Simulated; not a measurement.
# HfC/BP/TaC: conductance against the thickness of the layer, part 4 of 6

Aim: the conductance of HfC/BP/TaC junctions as the barrier thickens. The lower electrode is HfC rock salt(111), the upper one TaC rock salt(111); the barrier is BP zinc blende(111) (whole bilayers). In the first transport cell, after relaxation, the nearest pair of electrode and barrier is C–P at 2.42 Å, at a slant, at the lower face and C–B at 2.90 Å, at a slant, too long for a bond, at the upper one. A gap without bonds adds to the barrier. All share a net of side 3.217 Å, which strains the lower electrode by -2.2 %, the upper one by +1.6 % and the barrier by +0.0 %, against typed lattice constants near PBE's. The first steps treat the bulk electrodes alone.

PBE DFT, plane waves, PAW files (the session's first sound run).

So far, transmission at the Fermi level (a spin, zone mean): step 5 (T(E) of the junction) 0.0307. Also channels of the lower lead: step 5 0.312.

The structure was built from a prototype and need not be the compound's stable phase.

### Step 6. Conductance on a fine mesh, atomic planes in the barrier 4, gap between the electrodes 6.97 Å

Level of this step: PBE DFT, plane waves, PAW files; ballistic transmission by layer matching between semi-infinite leads.

System of this step: HfC/BP/TaC. The cell holds 34 atoms: 16 C, 7 Hf, 2 P, 2 B and 7 Ta. Its edges and angles: a = 3.217 Å, b = 3.217 Å, c = 57.331 Å, α = 90.0°, β = 90.0°, γ = 120.0°. Regions: left electrode, 15 atoms (8 C and 7 Hf); barrier, 4 atoms (2 P and 2 B); right electrode, 15 atoms (8 C and 7 Ta). Vacuum lies along c.

The conductance needs T(E) within ten thermal energies of the Fermi level, on steps under 1.5 kT, and a finer mesh (30×30), since the current can rest on few wavevectors.

The input, input.yaml:

```yaml
crystal:
  lattice:
    - [3.217, 0.0, 0.0]
    - [-1.6085, 2.786003724, 0.0]
    - [0.0, 0.0, 57.3314566921]
  atoms:
    - { symbol: C, position: [0.66666667, 0.33333333, 0.1220970197] }
    - { symbol: Hf, position: [0.0, 0.0, 0.1457863695] }
    - { symbol: C, position: [0.33333333, 0.66666667, 0.1694757192] }
    - { symbol: Hf, position: [0.66666667, 0.33333333, 0.1931650689] }
    - { symbol: C, position: [0.0, 0.0, 0.2168544186] }
    - { symbol: Hf, position: [0.33333333, 0.66666667, 0.2405437683] }
    - { symbol: C, position: [0.66666667, 0.33333333, 0.264233118] }
    - { symbol: Hf, position: [0.0, 0.0, 0.2879224677] }
    - { symbol: C, position: [0.33333333, 0.66666667, 0.3116118174] }
    - { symbol: Hf, position: [0.66666667, 0.33333333, 0.3353011671] }
    - { symbol: C, position: [0.0, 0.0, 0.3589905168] }
    - { symbol: Hf, position: [0.33333333, 0.66666667, 0.3826798665] }
    - { symbol: C, position: [0.66666667, 0.33333333, 0.4063692162] }
    - { symbol: Hf, position: [0.0, 0.0, 0.4300585659] }
    - { symbol: C, position: [0.33333333, 0.66666667, 0.4497836376] }
    - { symbol: P, position: [0.66666667, 0.33333333, 0.4767080067] }
    - { symbol: B, position: [0.0, 0.0, 0.4897510816] }
    - { symbol: P, position: [0.0, 0.0, 0.5241865686] }
    - { symbol: B, position: [0.33333333, 0.66666667, 0.5324031097] }
    - { symbol: C, position: [0.66666667, 0.33333333, 0.5712758057] }
    - { symbol: Ta, position: [0.0, 0.0, 0.5882954437] }
    - { symbol: C, position: [0.33333333, 0.66666667, 0.6105729466] }
    - { symbol: Ta, position: [0.66666667, 0.33333333, 0.6328504494] }
    - { symbol: C, position: [0.0, 0.0, 0.6551279522] }
    - { symbol: Ta, position: [0.33333333, 0.66666667, 0.677405455] }
    - { symbol: C, position: [0.66666667, 0.33333333, 0.6996829578] }
    - { symbol: Ta, position: [0.0, 0.0, 0.7219604606] }
    - { symbol: C, position: [0.33333333, 0.66666667, 0.7442379634] }
    - { symbol: Ta, position: [0.66666667, 0.33333333, 0.7665154662] }
    - { symbol: C, position: [0.0, 0.0, 0.788792969] }
    - { symbol: Ta, position: [0.33333333, 0.66666667, 0.8110704718] }
    - { symbol: C, position: [0.66666667, 0.33333333, 0.8333479746] }
    - { symbol: Ta, position: [0.0, 0.0, 0.8556254774] }
    - { symbol: C, position: [0.33333333, 0.66666667, 0.8779029803] }
kpoints:
  mp_grid: { grid: [12, 12, 1] }
scf:
  occupations: { method: fermi_dirac, width: 0.1 }
  max_iter: 150
hamiltonian:
  xc: pbe
output:
  transmission:
    kmesh: [30, 30]
    e_range: [-0.26, 0.27]
    de: 0.0375
    leads: [[6, 8], [26, 28]]
```

Launch:

```
$ dft run input.yaml --threads 4 --pin off --max-ram 10240MiB --backend cpu --events-out ev --progress --plain --runs-dir out
```

Numbers of over 12 decimals in the logs are rounded to 6 here.

Output:

```text
[...]
Crystal: 34 atoms, lattice volume = 513.837 Å³
Basis set: ecut = 420 eV, 10199 PW (Γ)
Bands: 212, of which v1, the nominal top of the filled ones, is band 177 counted from 1 (176 counted from 0)
Symmetry: 6 space group operations
[...]
k-points: 19 of 144 (time reversal used)
[...]
SCF iter   1: F=—  HF=-185422.086610 eV  |F-HF|=—  |Δ(HF+E_count)|=         —  Δρ=2.54e-2  dr2=5.25e2  ethr=1.77e-3  ⟨swp⟩=7.0  Hψ=17667  notcnv=0  defer=102
[...]
SCF iter  10: F=-185420.460612 eV  HF=-185420.460612 eV  |F-HF|=9.54e-8  |Δ(HF+E_count)|=   1.63e-8  Δρ=1.80e-6  dr2=9.40e-8  ethr=2.83e-11  ⟨swp⟩=18.7  Hψ=22673  notcnv=0
SCF 1 converged in 10 iterations: F = -185420.460612 eV  dr2 = 9.40e-8
[...]
transmission: 395 of 3913 steps passed
transmission: 784 of 3913 steps passed
[...]
transmission: 3913 of 3913 steps passed
SCF converged after 10 iterations
Free energy (F): -185420.460612 eV
[...]
Internal energy: -185420.084993 eV  (E = F + TS)
E sigma→0 (E₀):  -185420.272802 eV
Entropy (-TS):   -0.375619 eV (-11.048 meV/atom)
Fermi energy:    12.313001 eV
[...]
--- Band table (eV; the first three rows and the last of 19) ---
  k-point 0: bands = [... 173 lower, 12.4596, 12.4596, 12.5688, 12.5816, 12.5816, 12.8466, 12.9339, 12.9339, ... 31 higher]
  k-point 1: bands = [... 173 lower, 12.2673, 12.5539, 12.6768, 12.7172, 12.7222, 12.8859, 12.9048, 13.0363, ... 31 higher]
  k-point 2: bands = [... 173 lower, 12.0089, 12.1992, 12.3483, 12.4028, 12.5871, 12.6952, 12.7297, 12.8926, ... 31 higher]
  k-point 18: bands = [... 173 lower, 11.6883, 11.7020, 12.1131, 12.9861, 13.0023, 13.0108, 13.2585, 13.3419, ... 31 higher]
--- Transmission ---
  basis      : 85 plane waves across, 43 finite elements along
  points     : 91, standing for a mesh of 30 x 30
  filling    : by the input's occupations and mesh, since the crystals that have channels conduct as metals do. If one of these is a semiconductor, that mesh has misplaced its level
[...]
filled         : 27.8 meV under the level at which it is neutral
    channels       : 3.033333e-1 a spin
    conductance    : 2.5593e14 S/m² at 300 K; may be off by some 0.0 % by where its bands' edges are placed, 13.3 % from the k-mesh, 2.0 % from the distance to neutral
    slowest decay  : 0.0484 /Å at (0.3000, 0.0667)
  crystal 1  : Ta1C1, at the sites [26, 28], period 2.5544 Å, over 17.88 Å; its Hamiltonian steps by up to 17.3 meV
[...]
filled         : 15.7 meV under the level at which it is neutral
    channels       : 1.313333e0 a spin
[...]
slowest decay  : 0.2383 /Å at (0.3333, 0.3333)
  junction   : crystal 0 to crystal 1, 16.36 to 41.28 Å
    transmission   : 3.425935e-2 a spin
    conductance    : 3.0414e13 S/m² at 300 K (3.6681e13 on every other point, 3.0665e13 on every other energy)
    error estimate : 0.8 % from the energy spacing and 0.0 % from band edges of the leads and from resonances (wavevectors taken as independent; lower de), 21.8 % from the k-mesh, 38.8 % from the steps of its leads' Hamiltonians or their offsets (lay more layers), 12.7 % from the distance to neutral
    resistance     : 3.0481e-2 Ω µm² beyond half of each lead's own
```

It took 93 s on 4 threads of Intel Xeon 6975P-C (Granite Rapids), shared host; peak memory 3.3 GiB.

Numbers from this step:

- free energy: -185420.4606 eV
- Fermi energy: 12.31 eV
- transmission at the Fermi level (a spin, zone mean): 0.03426
- channels of the lower lead: 0.3033
- channels of the upper lead: 1.313
- potential step in the lower lead: 53.5 meV
- ballistic conductance of the lower lead: 2.56e14 S/m²
- potential step in the upper lead: 17.3 meV
- ballistic conductance of the upper lead: 1.12e15 S/m²
- junction conductance: 3.04e13 S/m²
- error estimates by source, in the log's order: 0.8, 0, 21.8, 38.8, 12.7 %
- resistance-area product beyond the leads: 0.03048 Ω um²

One spin. Table of transmission, zone mean by energy, zero at the Fermi level:

```
energy (eV)  transmission, zone mean
     -0.260                   0.0369
     -0.223                   0.0280
     -0.185                   0.0171
     -0.147                   0.0231
     -0.110                   0.0243
     -0.072                   0.0273
     -0.035                   0.0309
      0.003                   0.0343
      0.040                   0.0376
      0.077                   0.0503
      0.115                   0.0620
      0.152                   0.0883
      0.190                   0.0896
      0.228                   0.0930
      0.265                   0.0969
```

One spin. The open channels, zone mean by energy, zero at the Fermi level:

```
energy (eV)  lower lead  upper lead
     -0.260       0.313        1.23
     -0.223         0.3        1.25
     -0.185        0.26        1.25
     -0.147       0.283        1.27
     -0.110       0.283        1.28
     -0.072       0.283        1.27
     -0.035        0.29        1.28
      0.003       0.303        1.31
      0.040       0.283        1.33
      0.077       0.333        1.35
      0.115        0.34        1.37
      0.152        0.38        1.39
      0.190        0.38        1.38
      0.228       0.367        1.37
      0.265       0.373        1.39
```

Transmission over k1 and k2. At 0.0025 eV from the Fermi level.

Values, 12 rows by 16 columns, each cell a mean:
```
0.087 0.137 0.016 0.000 0.000 0.000 0.000 0.022 0.217 0.001 0.000 0.000 0.000 0.000 0.000 0.000
0.000 0.038 0.133 0.063 0.000 0.000 0.000 0.072 0.156 0.006 0.000 0.000 0.000 0.000 0.000 0.000
0.000 0.000 0.024 0.104 0.065 0.000 0.000 0.050 0.133 0.010 0.000 0.000 0.000 0.000 0.000 0.000
0.000 0.000 0.000 0.005 0.022 0.009 0.000 0.000 0.035 0.001 0.000 0.000 0.000 0.000 0.000 0.000
0.000 0.000 0.000 0.000 0.000 0.003 0.058 0.120 0.064 0.008 0.000 0.000 0.000 0.000 0.000 0.000
0.196 0.161 0.141 0.109 0.052 0.012 0.084 0.355 0.434 0.125 0.007 0.037 0.101 0.122 0.130 0.169
0.000 0.014 0.032 0.064 0.035 0.000 0.012 0.129 0.311 0.201 0.037 0.000 0.032 0.064 0.033 0.016
0.000 0.000 0.000 0.000 0.000 0.000 0.000 0.004 0.028 0.038 0.009 0.000 0.000 0.000 0.000 0.000
0.000 0.000 0.000 0.000 0.000 0.000 0.000 0.035 0.059 0.001 0.000 0.031 0.055 0.009 0.000 0.000
0.000 0.000 0.000 0.000 0.000 0.000 0.000 0.083 0.146 0.010 0.000 0.005 0.077 0.133 0.023 0.000
0.000 0.000 0.000 0.000 0.000 0.000 0.000 0.027 0.188 0.006 0.000 0.000 0.000 0.044 0.126 0.051
0.109 0.000 0.000 0.000 0.000 0.000 0.000 0.000 0.256 0.001 0.000 0.000 0.000 0.000 0.014 0.134
```
Columns: k1 (b1) from -0.5 to 0.467; rows upwards: k2 (b2) from -0.5 to 0.467.

G = 3.0e13 S/m² (1/G = 0.0329 Ω µm²). The largest error estimate is 39 %, from the leads' potential steps. In the worse lead the potential repeats within 54 meV, which the program flags as too much for a lead, so G carries that doubt. By hand, Landauer's formula with T at one energy: G = (e²/h) ΣT / A = 3.874e-5 S × 0.0685 / 8.963 Å² = 3.0e13 S/m², with T summed over both spins. The printed value averages T over the Fermi window and is 1.0 times this.

### Step 7. Conductance, 36 atoms

System of this step: HfC/BP/TaC. The cell holds 36 atoms: 16 C, 7 Hf, 3 P, 3 B and 7 Ta. Cell: a = 3.217 Å, b = 3.217 Å, c = 60.002 Å, α = 90.0°, β = 90.0°, γ = 120.0°. Regions: left electrode, 15 atoms (8 C and 7 Hf); barrier, 6 atoms (3 P and 3 B); right electrode, 15 atoms (8 C and 7 Ta). Vacuum lies along c.

Barrier layers are added or taken out in the middle, and the relaxed faces stay.

The input, input.yaml:

```yaml
crystal:
  lattice:
    - [3.217, 0.0, 0.0]
    - [-1.6085, 2.786003724, 0.0]
    - [0.0, 0.0, 60.0024407756]
  atoms:
    - { symbol: C, position: [0.66666667, 0.33333333, 0.1166619209] }
    - { symbol: Hf, position: [0.0, 0.0, 0.1392967489] }
    - { symbol: C, position: [0.33333333, 0.66666667, 0.1619315769] }
    - { symbol: Hf, position: [0.66666667, 0.33333333, 0.1845664049] }
    - { symbol: C, position: [0.0, 0.0, 0.2072012329] }
    - { symbol: Hf, position: [0.33333333, 0.66666667, 0.2298360609] }
    - { symbol: C, position: [0.66666667, 0.33333333, 0.2524708889] }
    - { symbol: Hf, position: [0.0, 0.0, 0.2751057169] }
    - { symbol: C, position: [0.33333333, 0.66666667, 0.2977405449] }
    - { symbol: Hf, position: [0.66666667, 0.33333333, 0.3203753729] }
    - { symbol: C, position: [0.0, 0.0, 0.3430102009] }
    - { symbol: Hf, position: [0.33333333, 0.66666667, 0.3656450289] }
    - { symbol: C, position: [0.66666667, 0.33333333, 0.3882798569] }
    - { symbol: Hf, position: [0.0, 0.0, 0.4109146849] }
    - { symbol: C, position: [0.33333333, 0.66666667, 0.4297617031] }
    - { symbol: P, position: [0.66666667, 0.33333333, 0.4554875449] }
    - { symbol: B, position: [0.0, 0.0, 0.4679500127] }
    - { symbol: P, position: [0.0, 0.0, 0.5008526181] }
    - { symbol: B, position: [0.33333333, 0.66666667, 0.5117059255] }
    - { symbol: P, position: [0.33333333, 0.66666667, 0.5453672087] }
    - { symbol: B, position: [0.66666667, 0.33333333, 0.5532179938] }
    - { symbol: C, position: [0.0, 0.0, 0.5903602877] }
    - { symbol: Ta, position: [0.33333333, 0.66666667, 0.6066223035] }
    - { symbol: C, position: [0.66666667, 0.33333333, 0.6279081324] }
    - { symbol: Ta, position: [0.0, 0.0, 0.6491939613] }
    - { symbol: C, position: [0.33333333, 0.66666667, 0.6704797902] }
    - { symbol: Ta, position: [0.66666667, 0.33333333, 0.6917656191] }
    - { symbol: C, position: [0.0, 0.0, 0.713051448] }
    - { symbol: Ta, position: [0.33333333, 0.66666667, 0.7343372768] }
    - { symbol: C, position: [0.66666667, 0.33333333, 0.7556231057] }
    - { symbol: Ta, position: [0.0, 0.0, 0.7769089346] }
    - { symbol: C, position: [0.33333333, 0.66666667, 0.7981947635] }
    - { symbol: Ta, position: [0.66666667, 0.33333333, 0.8194805924] }
    - { symbol: C, position: [0.0, 0.0, 0.8407664213] }
    - { symbol: Ta, position: [0.33333333, 0.66666667, 0.8620522502] }
    - { symbol: C, position: [0.66666667, 0.33333333, 0.8833380791] }
kpoints:
  mp_grid: { grid: [12, 12, 1] }
scf:
  occupations: { method: fermi_dirac, width: 0.1 }
  max_iter: 150
hamiltonian:
  xc: pbe
output:
  transmission:
    kmesh: [30, 30]
    e_range: [-0.26, 0.27]
    de: 0.0375
    leads: [[6, 8], [28, 30]]
```

Output:

```text
[...]
Crystal: 36 atoms, lattice volume = 537.776 Å³
Basis set: ecut = 420 eV, 10689 PW (Γ)
Bands: 217, of which v1, the nominal top of the filled ones, is band 181 counted from 1 (180 counted from 0)
Symmetry: 6 space group operations
[...]
k-points: 19 of 144 (time reversal used)
[...]
SCF iter   1: F=—  HF=-186334.560773 eV  |F-HF|=—  |Δ(HF+E_count)|=         —  Δρ=2.54e-2  dr2=6.22e2  ethr=1.77e-3  ⟨swp⟩=7.2  Hψ=18519  notcnv=0  defer=80
[...]
SCF iter  12: F=-186332.750331 eV  HF=-186332.750331 eV  |F-HF|=1.87e-8  |Δ(HF+E_count)|=   1.16e-9  Δρ=6.57e-7  dr2=1.86e-8  ethr=1.00e-12  ⟨swp⟩=11.2  Hψ=45888  notcnv=0
SCF 1 converged in 12 iterations: F = -186332.750331 eV  dr2 = 1.86e-8
[...]
transmission: 440 of 4368 steps passed
transmission: 876 of 4368 steps passed
[...]
transmission: 4368 of 4368 steps passed
SCF converged after 12 iterations
Free energy (F): -186332.750331 eV
[...]
Internal energy: -186332.346655 eV  (E = F + TS)
E sigma→0 (E₀):  -186332.548493 eV
Entropy (-TS):   -0.403677 eV (-11.213 meV/atom)
Fermi energy:    12.177696 eV
[...]
--- Band table (eV; the first three rows and the last of 19) ---
  k-point 0: bands = [... 177 lower, 12.3254, 12.3254, 12.4376, 12.4456, 12.4456, 12.7366, 12.8110, 12.8110, ... 32 higher]
  k-point 1: bands = [... 177 lower, 12.1338, 12.4226, 12.5856, 12.5870, 12.6061, 12.7495, 12.7607, 12.9007, ... 32 higher]
  k-point 2: bands = [... 177 lower, 11.8742, 12.1326, 12.2522, 12.2553, 12.4583, 12.5607, 12.5941, 12.7395, ... 32 higher]
  k-point 18: bands = [... 177 lower, 11.5774, 11.7156, 11.9777, 12.3416, 12.8684, 12.8732, 12.8749, 13.3133, ... 32 higher]
--- Transmission ---
  basis      : 85 plane waves across, 48 finite elements along
  points     : 91, standing for a mesh of 30 x 30
[...]
filled         : 26.0 meV under the level at which it is neutral
    channels       : 3.033333e-1 a spin
[...]
slowest decay  : 0.0473 /Å at (0.3000, 0.0667)
[...]
filled         : 12.0 meV under the level at which it is neutral
    channels       : 1.313333e0 a spin
[...]
slowest decay  : 0.2372 /Å at (0.3333, 0.3333)
  junction   : crystal 0 to crystal 1, 16.36 to 44.17 Å
    transmission   : 2.766313e-2 a spin
[...]
resistance     : 3.7753e-2 Ω µm² beyond half of each lead's own
```

Run time: 1.9 min. Hardware: 4 threads; peak memory 3.5 GiB; 7.2 min of CPU time.

This step gave:

| Quantity | Value |
| --- | --- |
| free energy | -186332.7503 eV |
| Fermi energy | 12.18 eV |
| transmission at the Fermi level (a spin, zone mean) | 0.02766 |
| potential step in the lower lead | 52.6 meV |
| potential step in the upper lead | 86.8 meV |
| ballistic conductance of the upper lead | 1.13e15 S/m² |
| junction conductance | 2.49e13 S/m² |
| error estimates by source, in the log's order | 0.7, 0.1, 10.6, 78, 10.6 % |
| resistance-area product beyond the leads | 0.03775 Ω um² |

One spin. Transmission, zone mean against energy, zero at the Fermi level:

```
energy (eV)  transmission, zone mean
     -0.260                   0.0122
     -0.223                   0.0122
     -0.185                   0.0122
     -0.147                   0.0310
     -0.110                   0.0246
     -0.072                   0.0237
     -0.035                   0.0252
      0.003                   0.0277
      0.040                   0.0301
      0.077                   0.0414
      0.115                   0.0504
      0.152                   0.0590
      0.190                   0.0561
      0.228                   0.0559
      0.265                   0.0568
```

One spin. Open channels, zone mean against energy, zero at the Fermi level:

```
energy (eV)  lower lead  upper lead
     -0.260       0.313        1.23
     -0.223         0.3        1.25
     -0.185        0.26        1.25
     -0.147       0.283        1.27
     -0.110       0.283        1.28
     -0.072       0.297        1.27
     -0.035        0.29        1.28
      0.003       0.303        1.31
      0.040       0.283        1.34
      0.077       0.333        1.35
      0.115        0.34        1.37
      0.152        0.38        1.41
      0.190       0.367        1.39
      0.228       0.367        1.39
      0.265       0.373        1.39
```

Transmission over k1 and k2. At 0.0025 eV from the Fermi level.

Ten even steps from '0' (0.000) to '9' (0.466), each cell a mean:
```
000000000000000100000000000000
002220000000003310000000000000
000453000000004540000000000000
000025400000003630000000000000
000001320000001430000000000000
000000011000000110000000000000
000000000000000000000000000000
000000000000000000000000000000
000000000000112100000000000000
000211100000135430000001112000
002445420000136952000013555310
000142220000013554100000222410
000000000000000232100000000000
000000000000000000000000000000
000000000000000000000000000000
000000000000000100000000000000
000000000000002310000012200000
000000000000003530000001441000
000000000000005530000000144300
000000000000001340000000004310
000000000000000110000000000110
000000000000000000000000000000
```
Columns: k1 (b1) from -0.5 to 0.467; rows upwards: k2 (b2) from -0.5 to 0.467.

G = 2.5e13 S/m² (1/G = 0.0401 Ω µm²), 0.82 times the step before of this kind, a change inside the error estimates. The largest error estimate is 78 %, from the leads' potential steps. In the worse lead the potential repeats within 87 meV, which the program flags as too much for a lead, so G carries that doubt.

[end of part 4 of 6]

[Logs are printed without paths, hosts, clocks, repeated set-up lines and the standing remarks that a program may print on its own settings, such as how far it seeks lower states.]

[Hosts, paths, dates, database ids (printed as entryN), source tags and the programs' standing remarks are cut or masked in the printed files.]
